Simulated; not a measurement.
# Sensitivity of the G0W0 gap of ZrS2 (1T monolayer)

Aim: change settings of a G0W0 run on ZrS2 (1T monolayer) and see what moves.

Method: G0W0 on LDA, plane waves, PAW.

In doubt: GW ran without a cut-off Coulomb interaction for the vacuum (step 5), so the values of those runs are not to be relied on.

### 1. The structure

The cell holds 3 atoms: 1 Zr and 2 S. Its edges and angles: a = 3.611 Å, b = 3.611 Å, c = 28.900 Å, α = 90.0°, β = 90.0°, γ = 120.0°. Vacuum lies along c.

The structure was relaxed with LDA. The runs that relaxed it are not among those shown. The default PAW set here is soft_2. Its files were made with PBE. The Coulomb interaction is cut off across the vacuum.

### 2. The base run: 6×6×1 mesh, 397 empty bands, screening to 66 eV

Now the one-shot GW correction: screening in the RPA, then the self-energy of the levels asked for.

input.yaml reads:

```yaml
crystal:
  lattice:
    - [3.6110148621, 0.0, 0.0]
    - [-1.8055074311, 3.127230604, 0.0]
    - [0.0, 0.0, 28.9]
  atoms:
    - { symbol: Zr, position: [0.0, 0.0, 0.5] }
    - { symbol: S, position: [0.3333333333, 0.6666666667, 0.5497185751] }
    - { symbol: S, position: [0.6666666667, 0.3333333333, 0.4502814249] }
  periodic: [true, true, false]
kpoints:
  mp_grid: { grid: [6, 6, 1] }
hamiltonian:
  xc: lda
scf:
  occupations: { method: fixed }
gw:
  n_empty_bands: 397
  ecut_chi: 66.0
  qp_bands: [v2, c2]
  qp_kpoints: band_edges
  screening: { model: contour_deformation }
```

Command:

```console
$ dft run input.yaml --threads 3 --pin off --max-ram 92160MiB --backend cuda --events-out ev --progress --plain --runs-dir out --devices 1 --max-vram 13GiB
```

Numbers of over 12 decimals in the logs are rounded to 6 here.

Output:

```text
GPUs: using 1 of 1 available (devices: 1).
Engine: dft, x86_64-unknown-linux-gnu
Pseudopotentials: kind: paw
Pseudopotential: Zr, paw, valence charge 12, recommended cutoff 420 eV (normal), Zr.paw
Pseudopotential: S, paw, valence charge 6, recommended cutoff 420 eV (normal), S.paw
Functional definition: SPW92
  exchange = slater_x
  correlation = pw_c
device memory: the entry about to start is reckoned to put 2.0 GiB on a device that reports 53.0 GiB free (of which the cap on the GPU budget leaves the run 13.0 GiB)
GPU FFT provider: cuFFT
GPU libraries: cuBLAS 13.8.2, cuFFT 12.4.0, cuSOLVER 12.3.4
Crystal: 3 atoms, lattice volume = 326.353 Å³
Basis set: ecut = 420 eV, 6301 PW (Γ)
Bands: 16, of which v1, the nominal top of the filled ones, is band 12 counted from 1 (11 counted from 0)
Symmetry: 12 space group operations
Space group: P-3m1 (ITA 164), of the structure as read, at distance tolerance 6.9e-5 Å
k-points: 7 of 36
Non-local potential: Zr, projectors of the file, l = 0: 3, l = 1: 2, l = 2: 2, l = 3: 2
Non-local potential: S, projectors of the file, l = 0: 2, l = 1: 2, l = 2: 2
PAW form: soft (Blöchl's): semilocal exchange-correlation on the pseudo side does not see the compensation charge
PAW frozen core: Zr, regenerated for the run's functional, and the local potential with it (the file was generated under x = pbe(κ = 0.804, μ = 0.219515), c = pbe(β = 0.066725))
PAW frozen core: S, regenerated for the run's functional, and the local potential with it (the file was generated under x = pbe(κ = 0.804, μ = 0.219515), c = pbe(β = 0.066725))
PAW one-centre angular grid: Zr, 590 points (default); XC on 64 Gauss nodes
PAW one-centre angular grid: S, 110 points (default); XC on 64 Gauss nodes
Initial density: superposition of atomic densities (neutral atoms: chi_scale 0, normalization atom), corrected by the library's trained network
Initial wavefunctions: pseudopotential atomic-orbital guess
GPU buffer pool allocated for 125000 grid points (all kernels)
GPU transforms: local potential and band sums: pruned to the plane-wave sphere, on 25×25×200
Functional: x = slater, c = lda
SCF iter   1: F=—  HF=-5821.121701 eV  |F-HF|=—  |Δ(HF+E_count)|=         —  Δρ=2.90e-3  dr2=3.78e-2  ethr=1.77e-3  ⟨swp⟩=7.6  Hψ=727  notcnv=0  defer=14
preconditioner: auto → none  [insulator: Δε(μ)=0.898 eV  Ē_g=7.777 eV  n_scr=16 (ndim 8)  ℏωp=8.2 eV  f_vac=0.767  ε∞_Penn≈2.1]
SCF iter   2: F=—  HF=-5821.123230 eV  |F-HF|=—  |Δ(HF+E_count)|=   1.53e-3  Δρ=2.18e-3  dr2=4.20e-2  ethr=1.58e-4  ⟨swp⟩=4.4  Hψ=319  notcnv=0  defer=13
SCF iter   3: F=—  HF=-5821.115401 eV  |F-HF|=—  |Δ(HF+E_count)|=   7.83e-3  Δρ=9.21e-4  dr2=3.58e-3  ethr=1.58e-4  ⟨swp⟩=2.4  Hψ=174  notcnv=0  defer=13
[...]
--- Per-component energies (eV) ---
  E_band       = -487.953596
  E_kinetic    = 549.604399
  E_local      = -28193.020448  (includes V_loc(G=0)·N_el)
  E_nonlocal   = 140.914565
  E_hartree    = 13737.869769
  E_xc         = -354.138601
  E_vxc        = -367.506972  (∫ρ·V_xc dr)
  E_paw        = -3986.162752  (= ΣΔE_a)
  E_vpaw       = -93.685665  (= ΣTr[D̂ρ^β])
  E_aug_tail   = 0.000024  (compensation charges beyond the density's cutoff)
  E_ewald      = 12283.141148
  E_core_change = 0.676796  (= ΣΔE_core)
  E_smearing   = -0.000000  (= −TS)
  E_closure    = -0.000000  (closes the sum)
  Σ components = -5821.115101   (vs F -5821.115101, Δ=0.00e0)
--- Band table (eV; the first three rows and the last of 7) ---
  k-point 0: bands = [... 8 lower, -9.2770, -7.4844, -6.5022, -6.5022, -4.9458, -4.9458, -3.9812, -1.1380]
  k-point 1: bands = [... 8 lower, -9.1130, -8.0129, -7.1335, -7.0019, -4.9320, -4.1394, -3.5951, -1.9962]
  k-point 2: bands = [... 8 lower, -9.0468, -8.9850, -7.5148, -7.3627, -5.3421, -3.3539, -3.0351, -1.2394]
  k-point 6: bands = [... 8 lower, -9.7819, -8.4246, -8.4246, -8.1579, -4.1755, -3.3455, -3.3455, -1.0854]
--- G₀W₀: contour deformation, 7 samples at zero and on the imaginary axis and 2 off it, 36 q-points, 397 empty bands' worth ---
  eigenvalues of the whole cell's RPA ε∞ on this k-mesh (on a slab, of 1 + 4πα/V) = 1.1572, 3.7846, 3.7846; static W/v taken at q = 0 is 0.479250
  gw.qp_kpoints: band_edges: 6 of 7 stored k-points solved, in 1 pass; an edge of the gap read off the rows below is read off those points alone
    valence top: of the k-points left out ik 6 came nearest to being solved in a further pass, in band 12 (counted from 1, as in the quasiparticle table): it holds the edge there only if its correction is more favourable than any solved in that band by at least 1.656 eV; those differ by 0.093 eV
    conduction bottom: of the k-points left out ik 6 came nearest to being solved in a further pass, in band 13 (counted from 1, as in the quasiparticle table): it holds the edge there only if its correction is more favourable than any solved in that band by at least 1.348 eV; those differ by 0.150 eV
    ik  band        ε_KS         Σx   Σc(E_QP)       V_xc       Z   E_QP_lin       E_QP  E_QP is
     0    11     -6.5022   -18.1489     1.7551   -16.1531  0.7077    -6.7451    -6.7428  root
     0    12     -6.5022   -18.1489     1.7551   -16.1531  0.7077    -6.7451    -6.7428  root
     0    13     -4.9458   -10.5045    -4.7594   -16.2747  0.7107    -3.8725    -3.9350  root
     0    14     -4.9458   -10.5045    -4.7594   -16.2747  0.7107    -3.8725    -3.9350  root
     1    11     -7.1335   -17.6075     1.6196   -15.7752  0.7021    -7.3481    -7.3462  root
     1    12     -7.0019   -17.5295     2.1312   -15.0767  0.6954    -7.3283    -7.3235  root
     1    13     -4.9320   -10.3377    -4.4720   -15.7432  0.7101    -3.9428    -3.9985  root
     1    14     -4.1394   -11.0067    -4.8537   -16.8204  0.6948    -3.1150    -3.1795  root
[...]
5    11     -8.4146   -17.9519     2.4710   -15.1923  0.6700    -8.7070    -8.7031  root
     5    12     -7.6898   -17.8886     2.4043   -15.1508  0.6828    -8.0295    -8.0232  root
     5    13     -4.7112   -10.4539    -4.3546   -15.6925  0.7041    -3.7766    -3.8272  root
     5    14     -3.4618   -10.5844    -5.2677   -16.8270  0.6826    -2.4269    -2.4870  root
[key lines of the parts left out:]
SCF converged after 8 iterations
Free energy (F): -5821.115101 eV
Fermi energy:    -6.502166 eV
```

The job ended after 21 s (1 × NVIDIA H100 80GB HBM3 (shared by 6 runs) with 3 threads of AMD EPYC 7R13 (Zen 3), shared host; peak memory 1.7 GiB).

Numbers from this step:

```yaml
bands_summed: 409
plane_waves_in_the_screening_matrix: 417
q_points_in_the_mesh: 36
g0w0_gap_on_the_mesh: 2.079 eV
k_of_the_valence_top: 0, 0, 0
k_of_the_conduction_bottom: 0, -0.5, 0
starting_gap_on_the_mesh: 0.9784 eV
z_at_the_valence_top: 0.7077
z_at_the_conduction_bottom: 0.7136
least_direct_g0w0_gap_on_the_computed_points: 2.808 eV
```

The gap on the mesh goes from 0.98 eV to 2.08 eV, a correction of +1.10 eV. Between the two edge states, bare exchange in place of the xc potential would open the gap by 6.81 eV, and correlation takes back 5.71 eV.

### 3. Variant: frequency model

Changes to input.yaml since step 2:

```diff
@@ -21,2 +21,2 @@
   qp_kpoints: band_edges
-  screening: { model: contour_deformation }
+  screening: { model: godby_needs }
```

Output:

```text
GPUs: using 1 of 1 available (devices: 1).
[...]
GPU FFT provider: cuFFT
GPU libraries: cuBLAS 13.8.2, cuFFT 12.4.0, cuSOLVER 12.3.4
Crystal: 3 atoms, lattice volume = 326.353 Å³
Basis set: ecut = 420 eV, 6301 PW (Γ)
Bands: 16, of which v1, the nominal top of the filled ones, is band 12 counted from 1 (11 counted from 0)
Symmetry: 12 space group operations
[...]
k-points: 7 of 36
[...]
GPU buffer pool allocated for 125000 grid points (all kernels)
[...]
SCF iter   1: F=—  HF=-5821.121701 eV  |F-HF|=—  |Δ(HF+E_count)|=         —  Δρ=2.90e-3  dr2=3.78e-2  ethr=1.77e-3  ⟨swp⟩=7.6  Hψ=727  notcnv=0  defer=14
[...]
SCF iter   8: F=-5821.115101 eV  HF=-5821.115101 eV  |F-HF|=7.53e-9  |Δ(HF+E_count)|=   9.64e-9  Δρ=1.59e-6  dr2=9.57e-9  ethr=4.17e-10  ⟨swp⟩=11.7  Hψ=598  notcnv=0
SCF 1 converged in 8 iterations: F = -5821.115101 eV  dr2 = 9.57e-9
[...]
0    11     -6.5022   -18.1489     1.7653   -16.1531  0.7620    -6.7331    -6.7326  root
     0    12     -6.5022   -18.1489     1.7653   -16.1531  0.7620    -6.7331    -6.7326  root
     0    13     -4.9458   -10.5045    -4.6470   -16.2747  0.7756    -3.8092    -3.8226  root
     0    14     -4.9458   -10.5045    -4.6470   -16.2747  0.7756    -3.8092    -3.8226  root
     1    11     -7.1335   -17.6075     1.6064   -15.7752  0.7617    -7.3598    -7.3594  root
     1    12     -7.0019   -17.5295     2.1132   -15.0767  0.7596    -7.3427    -7.3415  root
     1    13     -4.9320   -10.3377    -4.3651   -15.7432  0.7740    -3.8815    -3.8916  root
     1    14     -4.1394   -11.0067    -4.6887   -16.8204  0.7691    -3.0025    -3.0145  root
[...]
5    11     -8.4146   -17.9519     2.3964   -15.1923  0.7527    -8.7790    -8.7778  root
     5    12     -7.6898   -17.8886     2.3586   -15.1508  0.7550    -8.0705    -8.0690  root
     5    13     -4.7112   -10.4539    -4.2381   -15.6925  0.7715    -3.7017    -3.7108  root
     5    14     -3.4618   -10.5844    -5.0678   -16.8270  0.7665    -2.2755    -2.2870  root
[key lines of the parts left out:]
SCF converged after 8 iterations
Free energy (F): -5821.115101 eV
Fermi energy:    -6.502166 eV
```

It took 30 s on 1 × NVIDIA H100 80GB HBM3 (shared by 6 runs) with 3 threads; peak memory 2 GiB.

The G0W0 gap on the mesh is 2.145 eV.

Against the base:

| setting | base | variant |
| --- | --- | --- |
| frequency model | contour deformation | plasmon pole |

| quantity | variant | base |
| --- | --- | --- |
| starting gap on the mesh | 0.978 | 0.978 |
| G0W0 gap on the mesh | 2.145 | 2.079 |
| least direct G0W0 gap on the computed points | 2.910 | 2.808 |
| Z at the valence top | 0.762 | 0.708 |
| Z at the conduction bottom | 0.774 | 0.714 |

### 4. Variant: taller cell

The cell differs from the one that the last finished run ended in (c 28.900 → 40.900 Å).

input.yaml reads:

```yaml
crystal:
  lattice:
    - [3.6110148621, 0.0, 0.0]
    - [-1.8055074311, 3.127230604, 0.0]
    - [0.0, 0.0, 40.9]
  atoms:
    - { symbol: Zr, position: [0.0, 0.0, 0.5] }
    - { symbol: S, position: [0.3333333333, 0.6666666667, 0.5351312181] }
    - { symbol: S, position: [0.6666666667, 0.3333333333, 0.4648687819] }
  periodic: [true, true, false]
kpoints:
  mp_grid: { grid: [6, 6, 1] }
hamiltonian:
  xc: lda
scf:
  occupations: { method: fixed }
gw:
  n_empty_bands: 562
  ecut_chi: 66.0
  qp_bands: [v2, c2]
  qp_kpoints: band_edges
  screening: { model: contour_deformation }
```

Output:

```text
GPUs: using 1 of 1 available (devices: 1).
[...]
GPU FFT provider: cuFFT
GPU libraries: cuBLAS 13.8.2, cuFFT 12.4.0, cuSOLVER 12.3.4
Crystal: 3 atoms, lattice volume = 461.862 Å³
Basis set: ecut = 420 eV, 8885 PW (Γ)
Bands: 16, of which v1, the nominal top of the filled ones, is band 12 counted from 1 (11 counted from 0)
Symmetry: 12 space group operations
[...]
k-points: 7 of 36
[...]
GPU buffer pool allocated for 180000 grid points (all kernels)
[...]
SCF iter   1: F=—  HF=-5821.121889 eV  |F-HF|=—  |Δ(HF+E_count)|=         —  Δρ=2.43e-3  dr2=3.74e-2  ethr=1.77e-3  ⟨swp⟩=7.3  Hψ=719  notcnv=0  defer=13
[...]
SCF iter   9: F=-5821.115126 eV  HF=-5821.115126 eV  |F-HF|=2.33e-8  |Δ(HF+E_count)|=   5.17e-8  Δρ=1.43e-6  dr2=2.66e-8  ethr=4.17e-10  ⟨swp⟩=12.6  Hψ=554  notcnv=0
SCF 1 converged in 9 iterations: F = -5821.115126 eV  dr2 = 2.66e-8
[...]
0    11     -6.5022   -18.1488     1.7526   -16.1531  0.7077    -6.7477    -6.7454  root
     0    12     -6.5022   -18.1488     1.7526   -16.1531  0.7077    -6.7477    -6.7454  root
     0    13     -4.9460   -10.5046    -4.7616   -16.2748  0.7107    -3.8751    -3.9374  root
     0    14     -4.9460   -10.5046    -4.7616   -16.2748  0.7107    -3.8751    -3.9374  root
     1    11     -7.1336   -17.6074     1.6171   -15.7752  0.7021    -7.3507    -7.3487  root
     1    12     -7.0020   -17.5295     2.1297   -15.0767  0.6953    -7.3298    -7.3249  root
     1    13     -4.9322   -10.3378    -4.4737   -15.7433  0.7101    -3.9450    -4.0004  root
     1    14     -4.1396   -11.0068    -4.8558   -16.8204  0.6948    -3.1177    -3.1817  root
[...]
5    11     -8.4146   -17.9519     2.4690   -15.1923  0.6700    -8.7091    -8.7052  root
     5    12     -7.6898   -17.8886     2.4027   -15.1508  0.6827    -8.0312    -8.0248  root
     5    13     -4.7114   -10.4540    -4.3562   -15.6925  0.7040    -3.7785    -3.8289  root
     5    14     -3.4619   -10.5845    -5.2699   -16.8270  0.6826    -2.4295    -2.4893  root
[key lines of the parts left out:]
SCF converged after 9 iterations
Free energy (F): -5821.115126 eV
Fermi energy:    -6.502234 eV
```

Elapsed: 35 s, on 1 × NVIDIA H100 80GB HBM3 (shared by 6 runs) with 3 threads; peak memory 2.2 GiB; 54 s of CPU time.

The G0W0 gap on the mesh is 2.080 eV.

Against the base:

| setting | base | variant |
| --- | --- | --- |
| empty bands | 397 | 562 |
| cell height (Å) | 28.9 | 40.9 |

| quantity | variant | base |
| --- | --- | --- |
| starting gap on the mesh | 0.978 | 0.978 |
| G0W0 gap on the mesh | 2.080 | 2.079 |
| least direct G0W0 gap on the computed points | 2.808 | 2.808 |
| Z at the valence top | 0.708 | 0.708 |
| Z at the conduction bottom | 0.714 | 0.714 |

### 5. Variant: repeated sheets, Coulomb interaction not cut

The cell differs from the one that the last finished run ended in (c 40.900 → 14.800 Å).

input.yaml reads:

```yaml
crystal:
  lattice:
    - [3.6110148621, 0.0, 0.0]
    - [-1.8055074311, 3.127230604, 0.0]
    - [0.0, 0.0, 14.8]
  atoms:
    - { symbol: Zr, position: [0.0, 0.0, 0.5] }
    - { symbol: S, position: [0.3333333333, 0.6666666667, 0.5970855959] }
    - { symbol: S, position: [0.6666666667, 0.3333333333, 0.4029144041] }
  periodic: [true, true, true]
kpoints:
  mp_grid: { grid: [6, 6, 1] }
hamiltonian:
  xc: lda
scf:
  occupations: { method: fixed }
gw:
  n_empty_bands: 203
  ecut_chi: 66.0
  qp_bands: [v2, c2]
  qp_kpoints: band_edges
  screening: { model: contour_deformation }
```

Output:

```text
GPUs: using 1 of 1 available (devices: 1).
[...]
GPU FFT provider: cuFFT
GPU libraries: cuBLAS 13.8.2, cuFFT 12.4.0, cuSOLVER 12.3.4
Crystal: 3 atoms, lattice volume = 167.129 Å³
Basis set: ecut = 420 eV, 3205 PW (Γ)
Bands: 16, of which v1, the nominal top of the filled ones, is band 12 counted from 1 (11 counted from 0)
Symmetry: 12 space group operations
[...]
k-points: 7 of 36
[...]
GPU buffer pool allocated for 62500 grid points (all kernels)
[...]
SCF iter   1: F=—  HF=-5821.120163 eV  |F-HF|=—  |Δ(HF+E_count)|=         —  Δρ=4.01e-3  dr2=3.55e-2  ethr=1.77e-3  ⟨swp⟩=5.3  Hψ=569  notcnv=0  defer=12
[...]
SCF iter   8: F=-5821.115115 eV  HF=-5821.115115 eV  |F-HF|=1.05e-8  |Δ(HF+E_count)|=   1.99e-8  Δρ=1.84e-6  dr2=1.26e-8  ethr=4.17e-10  ⟨swp⟩=6.4  Hψ=443  notcnv=0
SCF 1 converged in 8 iterations: F = -5821.115115 eV  dr2 = 1.26e-8
[...]
G₀W₀ screening: q 1/7
[...]
0    11     -1.1049   -18.1679     1.8508   -16.1531  0.7117    -1.2698    -1.2689  root
     0    12     -1.1049   -18.1679     1.8508   -16.1531  0.7117    -1.2698    -1.2689  root
     0    13      0.4514   -10.5115    -4.7726   -16.2748  0.7148     1.4970     1.4421  root
     0    14      0.4514   -10.5115    -4.7726   -16.2748  0.7148     1.4970     1.4421  root
     1    11     -1.7362   -17.6237     1.7147   -15.7752  0.7060    -1.8707    -1.8700  root
     1    12     -1.6047   -17.5678     2.2381   -15.0769  0.6989    -1.8601    -1.8575  root
     1    13      0.4652   -10.3318    -4.4959   -15.7433  0.7141     1.4275     1.3808  root
     1    14      1.2578   -11.0027    -4.8774   -16.8204  0.6977     2.2550     2.1981  root
[...]
5    11     -3.0173   -17.9654     2.5598   -15.1923  0.6731    -3.2324    -3.2305  root
     5    12     -2.2925   -17.9153     2.5021   -15.1508  0.6861    -2.5585    -2.5550  root
     5    13      0.6860   -10.4356    -4.3906   -15.6925  0.7079     1.5953     1.5524  root
     5    14      1.9354   -10.5726    -5.3013   -16.8271  0.6879     2.9503     2.8885  root
[key lines of the parts left out:]
SCF converged after 8 iterations
Free energy (F): -5821.115115 eV
Fermi energy:    -1.104890 eV
```

The job ended after 11 s (1 × NVIDIA H100 80GB HBM3 (shared by 6 runs) with 3 threads; peak memory 1.2 GiB).

Against the base:

| setting | base | variant |
| --- | --- | --- |
| empty bands | 397 | 203 |
| cell height (Å) | 28.9 | 14.8 |
| Coulomb cut-off | across the vacuum | none |

| quantity | variant | base |
| --- | --- | --- |
| starting gap on the mesh | 0.978 | 0.978 |
| G0W0 gap on the mesh | 1.985 | 2.079 |
| least direct G0W0 gap on the computed points | 2.711 | 2.808 |
| Z at the valence top | 0.712 | 0.708 |
| Z at the conduction bottom | 0.718 | 0.714 |

### 6. What came out

```yaml
base: 2.08 eV, 21 s
frequency_model: 2.14 eV, 30 s
taller_cell: 2.08 eV, 35 s
repeated_sheets_coulomb_interaction_not_cut: 1.99 eV, 11 s
```

**Reading.** Frequency model: the gap moves by +0.07 eV. Taller cell: the gap moves by +0.001 eV. The variant differs from the base in empty bands and cell height together, so the change can't be laid to one of them. Repeated sheets, Coulomb interaction not cut: the gap moves by −0.09 eV; such settings are too crude to quote. The variant differs from the base in empty bands, cell height and Coulomb cut-off together, so the change can't be laid to one of them. All runs here use a coarse mesh and modest cutoffs; they test settings and are not final values. The mesh in the plane is coarse for a sheet; gap and any exciton binding can still move on denser ones. The many-body steps are scalar-relativistic: spin-orbit coupling is not in them.

[Paths, hosts, dates, memory and timing lines, banners, echoed tables and standing remarks are left out of the program output.]

[Logs are printed without paths, hosts, clocks, repeated set-up lines and the standing remarks that a program may print on its own settings, such as how far it seeks lower states.]

[Runs of the session that timed out or met a known fault of the program may be left out.]

[Cells called generated may have been cut or substituted from an entry of the Crystallography Open Database or the Materials Project.]

[Hosts, paths, dates, database ids (printed as entryN), source tags and the programs' standing remarks are cut or masked in the printed files.]
